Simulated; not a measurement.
Entries from a set of simulations; values are calculated unless marked as measured.

Mo(110) / 5.5 Å vacuum / Ta(110): current against voltage. The cell holds 21 atoms: 11 Mo and 10 Ta. Cell: a = 2.725 Å, b = 2.725 Å, c = 64.899 Å, α = 90.0°, β = 90.0°, γ = 109.5°. It derives from Mo and Ta. Regions: left lead, 11 atoms (11 Mo); right lead, 10 atoms (10 Ta). Vacuum lies along c. The calculation used plane-wave DFT, PBEsol, PAW files; density and current solved under bias between two reservoirs (Landauer), atoms on ideal sites (and 1 further level or step), with cutoff 420 eV, 8×8×1 k-mesh, Fermi-Dirac occupations, smearing width 0.1 eV, left face Mo(110), right face Ta(110), gap 5.5 A, plane to plane in one of its runs. The conductance at 0 V is 1.2e14 S/m². The current density at -1.6 V is -1.91e14 A/m². The current density at -0.8 V is -1.19e14 A/m², the current density at 0.8 V is 3.28e13 A/m² and the current density at 1.6 V is 5.45e13 A/m². The voltage drop at 1.6 V is 1.55 V. It took 2 runs, 42 min in all on 4 threads of Arm Neoverse V1, shared host (the runs of this entry). The junction passes 5.4e13 A/m² at 1.6 V and has a conductance of 1.2e14 S/m² at 0 V. With 0.11 G0 per surface cell the junction lies between tunnelling and contact. The program's warnings: xc potential rough in thin density. Spin-orbit coupling is left out, which matters for Ta.

[Hosts, paths, dates, database ids (printed as entryN), source tags and the programs' standing remarks are cut or masked in the printed files.]
